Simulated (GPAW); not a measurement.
Records of electronic-structure calculations.

```
! title: Near-edge structure at the Zn K edge of zinc-blende (ZnS)₁₋ₓ(ZnSe)ₓ at x = 0.125
! method: X-ray absorption from dipole matrix elements to empty bands, plane-wave PAW LDA (and 2 further levels or steps)
! program: GPAW 26.7.0
! settings of one run: absorber element Zn, edge K, core hole XCH, cutoff 400 eV, 3×3×3 k-mesh, smearing width 0.04 eV, charge keyword -1 e, hole distance 7.697 Å, k mesh spectrum 4×4×4, empty bands 165, core width tabulated 1.67 eV
! cost: 6 runs, 21 min in all on 4 MPI ranks of Arm Neoverse V1, shared host (the runs of this entry)
! absorber and edge: Zn K, atom 1 of the ground-state input (counted from 1)
! surroundings: 3 S at 2.34 Å and 1 Se at 2.42 Å (distorted tetrahedral)
! highest intensity below 24 eV: 5.0 eV above the zero, height 2.02
! photon energy of the zero, with the added terms: 9642.5 eV (raw 9673.4 eV; LDA puts this hole about 19 eV below PBE, itself good to a few eV)
CELL_PARAMETERS angstrom
0.00000 5.44225 5.44225
5.44225 0.00000 5.44225
5.44225 5.44225 0.00000
ATOMIC_POSITIONS crystal
Zn 0.99590 0.99715 0.01129
S 0.12454 0.12631 0.12543
Zn 0.99594 0.99741 0.49740
Se 0.12455 0.12529 0.62574
Zn 0.00036 0.50119 0.00018
S 0.12623 0.62540 0.12488
Zn 0.99700 0.51060 0.49664
S 0.12540 0.62539 0.62535
Zn 0.49921 0.00103 0.00005
S 0.62422 0.12579 0.12525
Zn 0.50978 0.99523 0.49710
S 0.62405 0.12505 0.62529
Zn 0.50143 0.50079 0.00088
S 0.62572 0.62628 0.12508
Zn 0.50024 0.49973 0.49949
S 0.62512 0.62370 0.62583
```

[Logs are printed without paths, hosts, clocks, repeated set-up lines and the standing remarks that a program may print on its own settings, such as how far it seeks lower states.]

[Hosts, paths, dates, database ids (printed as entryN), source tags and the programs' standing remarks are cut or masked in the printed files.]

[Lists of maxima count a maximum above −3 eV only where it reaches 4 % of the highest in the window and stands out from its surroundings by 2 % of it (1.5 % where it reaches 55 %); shoulders and weaker maxima are passed over, and of the rest the first, up to two pre-edge ones and the few strongest are named.]
